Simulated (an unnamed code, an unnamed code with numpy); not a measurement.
```
Carriers in ZnO (2H polytype, cell built by hand)
1.0
     3.23506    0.00000    0.00000
    -1.61753    2.80165    0.00000
     0.00000    0.00000    5.21131
Zn O
2 2
Direct
  0.33333 0.66667 0.99768
  0.66667 0.33333 0.49768
  0.33333 0.66667 0.37732
  0.66667 0.33333 0.87732
# method: DFT r2SCAN, scalar-relativistic, plane waves, PAW; PAW set soft_1
# program: the unnamed code and the unnamed code with numpy post-processing
# settings of one run: cutoff 600 eV, 9×9×4 k-mesh, fixed occupations, PAW set soft 1
# cost: 5 runs, 1.7 min in all on 4 threads of Intel Xeon at 2.50GHz (Skylake/Cascade Lake), shared host (the runs of this entry)
# notes: Semilocal functionals usually give gaps that are too small, and light masses that are too light along with them. The cell was built by hand with ideal stacking and relaxed free-standing, without a substrate.
# gap: 1.235 eV, direct
# valence-band maximum: Γ
# conduction-band minimum: Γ
# electron masses (mₑ): 0.188, 0.188, 0.189
# hole masses along [100], from the top branch down (mₑ): 2.6, 0.225, 2.71
# hole masses along [001], from the top branch down (mₑ): 2.84, 2.84, 0.213
# Seebeck coefficient at 300 K, p-type 1e19 cm⁻³ (x, y, z): 433, 433, 446 µV/K
```

[Launcher and loader lines and one remark on files are left out of these logs.]

[Logs are printed without paths, hosts, clocks, repeated set-up lines and the standing remarks that a program may print on its own settings, such as how far it seeks lower states.]

[Hosts, paths, dates, database ids (printed as entryN), source tags and the programs' standing remarks are cut or masked in the printed files.]
